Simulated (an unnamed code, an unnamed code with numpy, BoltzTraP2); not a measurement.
**Strain and the band edges of SnI2 (invented, fluorite type)**

Wanted: volume and shear deformation potentials of SnI2 (invented, fluorite type), with elastic constants from the same runs. The cell was relaxed beforehand at this level; its volume lies 5.0 % over that of the starting entry.

Program: the unnamed code. Level of theory: DFT PBEsol, scalar-relativistic, plane waves, PAW. Results are calculated unless marked as measured.

Most raw output is cut from this account.

### Step 1. Starting point

It takes space group Fm-3m (No. 225, cubic). Conventional cell: a = 7.690 Å, b = 7.690 Å, c = 7.690 Å, α = 90.00°, β = 90.00°, γ = 90.00°. Sn has 8 I at 3.33 Å nearest. Nearest to I lie 4 Sn at 3.33 Å. Farther neighbours and most contacts between anions are not listed.

### Step 2. Tight relaxation

The runs that follow take small differences, which need a base closer to rest than an ordinary relaxation gives.

File input.yaml:

```yaml
crystal:
  lattice:
    - [0.0, 3.8449939394, 3.8449939394]
    - [3.8449939394, 0.0, 3.8449939394]
    - [3.8449939394, 3.8449939394, 0.0]
  atoms:
    - { symbol: Sn, position: [0.0, 0.0, 0.0] }
    - { symbol: I, position: [0.25, 0.25, 0.25] }
    - { symbol: I, position: [0.75, 0.75, 0.75] }
kpoints:
  mp_grid: { grid: [6, 6, 6] }
hamiltonian:
  xc: pbesol
scf:
  occupations: { method: fixed }
output:
  forces: true
  stress: true
  eigenvalues: true
relax:
  adjacent_minimum: "off"
  f_tol: 0.001
  max_steps: 60
  cell: { stress_tol: 0.01 }
```

On the command line:

```
dft run input.yaml --threads 2 --pin off --max-ram 5120MiB --backend cpu --events-out ev --progress --plain --runs-dir out
```

It took 4.4 s on 2 threads of Arm Neoverse V2, shared host; peak memory 0.4 GiB; 8.3 s of CPU time.

Little changed from the start: no atom moved by 0.005 Å and no cell edge by 0.1 %.

This step gave:

```
free energy                         : -20815.4738 eV
pressure                            : -0.008773 GPa
energy per atom                     : -6938.4913 eV
volume per atom                     : 37.90 Å³
VBM k                               : 0, -0.5, -0.5
CBM k                               : 0, 0.1667, 0.1667
gap on the ground-state mesh        : 1.355 eV
direct gap on the ground-state mesh : 1.711 eV
```

### Step 3. Effective masses

The curvature is taken from levels at small steps around each extremum, in 13 directions and at two step lengths.

input.yaml, the sections that differ from step 2:

```yaml
scf:
  occupations: { method: gaussian, width: 0.01 }
  n_extra_bands: 9
output:
  eigenvalues: true
  eigenstates:
    kpoints:
      - [0.0, 0.223173341, 0.223173341]
      - [0.0, 0.228068939, 0.228068939]
      - [0.004895598, 0.223173341, 0.228068939]
      - [0.004895598, 0.228068939, 0.223173341]
      - [0.003461711, 0.226635052, 0.230096762]
      - [-0.003461711, 0.226635052, 0.223173341]
      - [0.003461711, 0.230096762, 0.226635052]
      - [-0.003461711, 0.223173341, 0.226635052]
      [... 151 more points cut here ...]
checkpoint:
  read: start.run
  write: ck
  compress: false
  write_wavefunctions: false
  write_every: 100000
# crystal, kpoints, hamiltonian: as in step 2
# relax: removed
```

Elapsed: 14 s, on 2 threads; peak memory 0.52 GiB; 27 s of CPU time.

Numbers from this step:

```yaml
gap: 1.312 eV
least_direct_gap_at_the_extrema: 1.711 eV
```

Principal masses from central differences at 0.008 and 0.03 1/Å; none where several bands meet, where no mass tensor could be fitted or where the gap at the point is too small for a parabola. Band extrema:

```
      band     point  k1      k2      k3  valleys in the zone  degeneracy  E - E_VBM (eV)  direct gap there (eV)  m1 (m_e)  m2 (m_e)  m3 (m_e)  DOS mass of one valley (m_e)  conductivity mass (m_e)  non-parabolicity (1/eV)
conduction  Γ-X 0.45   0  0.2232  0.2232                    6           1           1.312                  2.248     0.254     0.254     0.759                         0.366                    0.326                        -
   valence         X   0    -0.5    -0.5                    3           1               0                  1.711     0.272       2.5       2.5                          1.19                     0.67                        -
   valence         L   0       0    -0.5                    4           1         -0.2243                  3.156     0.568     0.568      2.33                          0.91                     0.76                        -
```

The refined gap is 1.312 eV, 43 meV under the value on the ground-state mesh, which misses an extremum. Spin–orbit coupling is left out, and with these heavy atoms it can move the edges and change the masses.

### Step 4. Strained cell: uniform, +0.5 %

Uniform scaling of the cell gives the volume potentials and the stiffness against it.

The cell differs from the one that the last finished run ended in (a 5.438 → 5.465 Å, b 5.438 → 5.465 Å, c 5.438 → 5.465 Å).

File input.yaml:

```yaml
crystal:
  lattice:
    - [0.0, 3.8642189091, 3.8642189091]
    - [3.8642189091, 0.0, 3.8642189091]
    - [3.8642189091, 3.8642189091, 0.0]
  atoms:
    - { symbol: Sn, position: [0.0, 0.0, 0.0] }
    - { symbol: I, position: [0.25, 0.25, 0.25] }
    - { symbol: I, position: [0.75, 0.75, 0.75] }
kpoints:
  mp_grid: { grid: [6, 6, 6] }
hamiltonian:
  xc: pbesol
scf:
  occupations: { method: gaussian, width: 0.01 }
  n_extra_bands: 6
output:
  forces: true
  stress: true
  eigenvalues: true
  eigenstates:
    kpoints:
      - [0.0, 0.223173341, 0.223173341]
      - [0.223173341, 0.0, 0.223173341]
      - [0.223173341, 0.223173341, 0.0]
      - [0.0, 0.5, 0.5]
      - [0.5, 0.0, 0.5]
      - [0.5, 0.5, 0.0]
  write_potential: true
  volumetric_format: npy
```

Elapsed: 3.2 s, on 2 threads; peak memory 0.39 GiB; 5.9 s of CPU time.

From the run's Fermi level; bands 1 to 24 are filled. Levels at the listed points:

```
    k1      k2      k3  band 22 (eV)  band 23 (eV)  band 24 (eV)  band 25 (eV)  band 26 (eV)  band 27 (eV)
     0  0.2232  0.2232        -2.117        -1.599        -1.599        0.6413         1.883         1.883
0.2232       0  0.2232        -2.117        -1.599        -1.599        0.6413         1.883         1.883
0.2232  0.2232       0        -2.117        -1.599        -1.599        0.6413         1.883         1.883
     0     0.5     0.5        -1.063        -1.063        -0.688         1.005         3.028         3.028
   0.5       0     0.5        -1.063        -1.063        -0.688         1.005         3.028         3.028
   0.5     0.5       0        -1.063        -1.063        -0.688         1.005         3.028         3.028
```

The pressure is -0.45 GPa.

The run ends at a pressure of -0.45 GPa.

### Step 5. Strained cell: uniform, -0.5 %

The same strain reversed: the difference of the two runs gives the linear term.

The cell differs from the one that the last finished run ended in (a 5.465 → 5.410 Å, b 5.465 → 5.410 Å, c 5.465 → 5.410 Å).

input.yaml: that of step 4 with these lines changed.

```diff
@@ -2,5 +2,5 @@
   lattice:
-    - [0.0, 3.8642189091, 3.8642189091]
-    - [3.8642189091, 0.0, 3.8642189091]
-    - [3.8642189091, 3.8642189091, 0.0]
+    - [0.0, 3.8257689697, 3.8257689697]
+    - [3.8257689697, 0.0, 3.8257689697]
+    - [3.8257689697, 3.8257689697, 0.0]
   atoms:
```

Run time: 3.3 s. Hardware: 2 threads; peak memory 0.39 GiB; 5.9 s of CPU time.

From the run's Fermi level; bands 1 to 24 are filled. Levels at the listed points:

```
    k1      k2      k3  band 22 (eV)  band 23 (eV)  band 24 (eV)  band 25 (eV)  band 26 (eV)  band 27 (eV)
     0  0.2232  0.2232        -2.136        -1.628        -1.628        0.6273         1.915         1.915
0.2232       0  0.2232        -2.136        -1.628        -1.628        0.6273         1.915         1.915
0.2232  0.2232       0        -2.136        -1.628        -1.628        0.6273         1.915         1.915
     0     0.5     0.5        -1.062        -1.062       -0.6658         1.063         3.126         3.126
   0.5       0     0.5        -1.062        -1.062       -0.6658         1.063         3.126         3.126
   0.5     0.5       0        -1.062        -1.062       -0.6658         1.063         3.126         3.126
```

The pressure is 0.47 GPa.

The run ends at a pressure of 0.47 GPa.

### Step 6. Strained cell: along z, +0.5 %

A stretch along z lowers the symmetry: it can split degenerate edges and shift valleys on the z axis against those on x and y.

The cell differs from the one that the last finished run ended in (a 5.410 → 5.451 Å, b 5.410 → 5.451 Å, c 5.410 → 5.438 Å).

input.yaml: that of step 5 with these lines changed.

```diff
@@ -2,5 +2,5 @@
   lattice:
-    - [0.0, 3.8257689697, 3.8257689697]
-    - [3.8257689697, 0.0, 3.8257689697]
-    - [3.8257689697, 3.8257689697, 0.0]
+    - [0.0, 3.8449939394, 3.8642189091]
+    - [3.8449939394, 0.0, 3.8642189091]
+    - [3.8449939394, 3.8449939394, 0.0]
   atoms:
```

Elapsed: 5.5 s, on 2 threads; peak memory 0.41 GiB; 9.8 s of CPU time.

From the run's Fermi level; bands 1 to 24 are filled. Levels at the listed points:

```
    k1      k2      k3  band 22 (eV)  band 23 (eV)  band 24 (eV)  band 25 (eV)  band 26 (eV)  band 27 (eV)
     0  0.2232  0.2232        -2.127        -1.647        -1.592        0.6284         1.895         1.896
0.2232       0  0.2232        -2.127        -1.647        -1.592        0.6284         1.895         1.896
0.2232  0.2232       0        -2.131        -1.599        -1.599         0.641         1.877         1.877
     0     0.5     0.5        -1.097        -1.046       -0.6727         1.015         3.044          3.08
   0.5       0     0.5        -1.097        -1.046       -0.6727         1.015         3.044          3.08
   0.5     0.5       0        -1.059        -1.059       -0.7098         1.028         3.045         3.045
```

At this level the gap is 1.35 eV on the k-mesh of the self-consistent run, which can miss the band edges.

### Step 7. Strained cell: along z, -0.5 %

The opposite sign, so that central differences cancel the even orders.

The cell differs from the one that the last finished run ended in (a 5.451 → 5.424 Å, b 5.451 → 5.424 Å, γ 59.8 → 60.2°).

input.yaml: that of step 6 with these lines changed.

```diff
@@ -2,4 +2,4 @@
   lattice:
-    - [0.0, 3.8449939394, 3.8642189091]
-    - [3.8449939394, 0.0, 3.8642189091]
+    - [0.0, 3.8449939394, 3.8257689697]
+    - [3.8449939394, 0.0, 3.8257689697]
     - [3.8449939394, 3.8449939394, 0.0]
```

It took 5.4 s on 2 threads; peak memory 0.41 GiB.

From the run's Fermi level; bands 1 to 24 are filled. Levels at the listed points:

```
    k1      k2      k3  band 22 (eV)  band 23 (eV)  band 24 (eV)  band 25 (eV)  band 26 (eV)  band 27 (eV)
     0  0.2232  0.2232        -2.141        -1.649        -1.592        0.6275         1.888         1.889
0.2232       0  0.2232        -2.141        -1.649        -1.592        0.6275         1.888         1.889
0.2232  0.2232       0        -2.136        -1.641        -1.641         0.615         1.908         1.908
     0     0.5     0.5        -1.094        -1.041       -0.6949         1.039          3.06         3.097
   0.5       0     0.5        -1.094        -1.041       -0.6949         1.039          3.06         3.097
   0.5     0.5       0         -1.08         -1.08       -0.6569         1.026         3.096         3.096
```

The run ends at a pressure of 0.15 GPa.

### Step 8. Strained cell: shear along [111], +0.5 %

A shear along [111] gives the trigonal potential and C44. The ions follow it, since the sublattices can shift against each other.

The cell differs from the one that the last finished run ended in (a 5.424 → 5.465 Å, b 5.424 → 5.465 Å, c 5.438 → 5.465 Å, α 59.9 → 59.3°, β 59.9 → 59.3°, γ 60.2 → 59.3°).

input.yaml: that of step 7 with these lines changed.

```diff
@@ -2,5 +2,5 @@
   lattice:
-    - [0.0, 3.8449939394, 3.8257689697]
-    - [3.8449939394, 0.0, 3.8257689697]
-    - [3.8449939394, 3.8449939394, 0.0]
+    - [0.0384499394, 3.8642189091, 3.8642189091]
+    - [3.8642189091, 0.0384499394, 3.8642189091]
+    - [3.8642189091, 3.8642189091, 0.0384499394]
   atoms:
@@ -30 +30,5 @@
   volumetric_format: npy
+relax:
+  adjacent_minimum: "off"
+  f_tol: 0.002
+  max_steps: 30
```

It took 12 s on 2 threads; peak memory 0.43 GiB; 23 s of CPU time.

From the run's Fermi level; bands 1 to 24 are filled. Levels at the listed points:

```
    k1      k2      k3  band 22 (eV)  band 23 (eV)  band 24 (eV)  band 25 (eV)  band 26 (eV)  band 27 (eV)
     0  0.2232  0.2232        -2.119         -1.63        -1.595        0.6358         1.887         1.915
0.2232       0  0.2232        -2.119         -1.63        -1.595        0.6358         1.887         1.915
0.2232  0.2232       0        -2.119         -1.63        -1.595        0.6358         1.887         1.915
     0     0.5     0.5        -1.078        -1.046       -0.6784         1.034         3.069         3.088
   0.5       0     0.5        -1.078        -1.046       -0.6784         1.034         3.069         3.088
   0.5     0.5       0        -1.078        -1.046       -0.6784         1.034         3.069         3.088
```

### Step 9. Strained cell: shear along [111], -0.5 %

The cell differs from the one that the last finished run ended in (a 5.465 → 5.411 Å, b 5.465 → 5.411 Å, c 5.465 → 5.411 Å, α 59.3 → 60.7°, β 59.3 → 60.7°, γ 59.3 → 60.7°).

input.yaml: that of step 8 with these lines changed.

```diff
@@ -2,5 +2,5 @@
   lattice:
-    - [0.0384499394, 3.8642189091, 3.8642189091]
-    - [3.8642189091, 0.0384499394, 3.8642189091]
-    - [3.8642189091, 3.8642189091, 0.0384499394]
+    - [-0.0384499394, 3.8257689697, 3.8257689697]
+    - [3.8257689697, -0.0384499394, 3.8257689697]
+    - [3.8257689697, 3.8257689697, -0.0384499394]
   atoms:
```

It took 12 s on 2 threads; peak memory 0.42 GiB; 23 s of CPU time.

From the run's Fermi level; bands 1 to 24 are filled. Levels at the listed points:

```
    k1      k2      k3  band 22 (eV)  band 23 (eV)  band 24 (eV)  band 25 (eV)  band 26 (eV)  band 27 (eV)
     0  0.2232  0.2232        -2.119        -1.629        -1.596        0.6357         1.886         1.915
0.2232       0  0.2232        -2.119        -1.629        -1.596        0.6357         1.886         1.915
0.2232  0.2232       0        -2.119        -1.629        -1.596        0.6357         1.886         1.915
     0     0.5     0.5        -1.078        -1.047       -0.6784         1.034         3.072         3.084
   0.5       0     0.5        -1.078        -1.047       -0.6784         1.034         3.072         3.084
   0.5     0.5       0        -1.078        -1.047       -0.6784         1.034         3.072         3.084
```

### Step 10. Deformation potentials

Levels of different cells share no zero. Differences between bands need none; single edges are taken against the potential at the nuclei and a deep semicore band.

This step: DFT PBEsol, scalar-relativistic, plane waves, PAW (unnamed code with numpy post-processing).

This step gave:

```
bulk modulus                            : 30.7 GPa
conduction volume potential             : -1.142 eV, from the deepest semicore band
valence volume potential                : -2.35 eV, from the deepest semicore band
C11                                     : 64.1 GPa
C12                                     : 14 GPa
C44                                     : 2.5 GPa
Ξu of the Δ valleys                     : 2.513 eV, Herring-Vogt Xi_u of that conduction valley
volume deformation potential of the gap : 1.208 eV, dE_gap/dlnV
pressure coefficient of the gap         : -39.4 meV/GPa
```

Central differences at +-0.005; hydro per unit volume strain; trig: xy = yz = xz; mean over a degenerate set; potential at the nuclei: smooth potential under a Gaussian of 0.2 Å, mean over atoms; neither reference gives absolute potentials. Deformation, by row:

```
strain        band     point  kx (Å⁻¹)  ky (Å⁻¹)  kz (Å⁻¹)  dE/d(strain), from the electrostatic potential at the nuclei (eV)  the same from the deepest semicore band (eV)  lowest branch less the mean (eV)  highest branch less the mean (eV)
 hydro  conduction  Γ-X 0.45     0.365         0         0                                                             -0.026                                        -1.142                                 -                                  -
 hydro     valence         X    -0.817         0         0                                                             -1.234                                         -2.35                                 -                                  -
    zz  conduction  Γ-X 0.45     0.365         0         0                                                             -0.855                                        -1.975                                 -                                  -
    zz  conduction  Γ-X 0.45         0         0     0.365                                                              1.658                                         0.538                                 -                                  -
    zz     valence         X    -0.817         0         0                                                              1.275                                         0.156                                 -                                  -
    zz     valence         X         0         0    -0.817                                                             -6.234                                        -7.354                                 -                                  -
  trig  conduction  Γ-X 0.45     0.365         0         0                                                              -0.01                                         0.015                                 -                                  -
  trig     valence         X    -0.817         0         0                                                             -0.018                                         0.006                                 -                                  -
```

One per cent more volume, by uniform scaling, moves the gap of 1.31 eV by +12 meV.

### Step 11. Outcome

```yaml
bulk_modulus: 30.7 GPa
conduction_volume_potential: -1.142 eV, from the deepest semicore band
valence_volume_potential: -2.35 eV, from the deepest semicore band
c11: 64.1 GPa
c12: 14 GPa
c44: 2.5 GPa
u_of_the_delta_valleys: 2.513 eV, Herring-Vogt Xi_u of that conduction valley
volume_deformation_potential_of_the_gap: 1.208 eV, dE_gap/dlnV
pressure_coefficient_of_the_gap: -39.4 meV/GPa
```

In words: The gap changes by 1.21 eV per unit of uniform volume strain, and by -39 meV per GPa of hydrostatic pressure. Uniform shrinking of the cell narrows the gap. A stretch along a cube axis splits the equivalent conduction valleys, which repopulates them and changes the conductivity mass. Differences between bands need no reference. Shifts of a single edge depend on the reference, and neither one used here is absolute. Spin–orbit coupling is left out, which can shift and split bands of the heavier elements. The structure was built on a prototype and is not known to exist; its stability against other structures was not tested.

[Launcher and loader lines and one remark on files are left out of these logs.]

[Logs are printed without paths, hosts, clocks, repeated set-up lines and the standing remarks that a program may print on its own settings, such as how far it seeks lower states.]

[Hosts, paths, dates, database ids (printed as entryN), source tags and the programs' standing remarks are cut or masked in the printed files.]
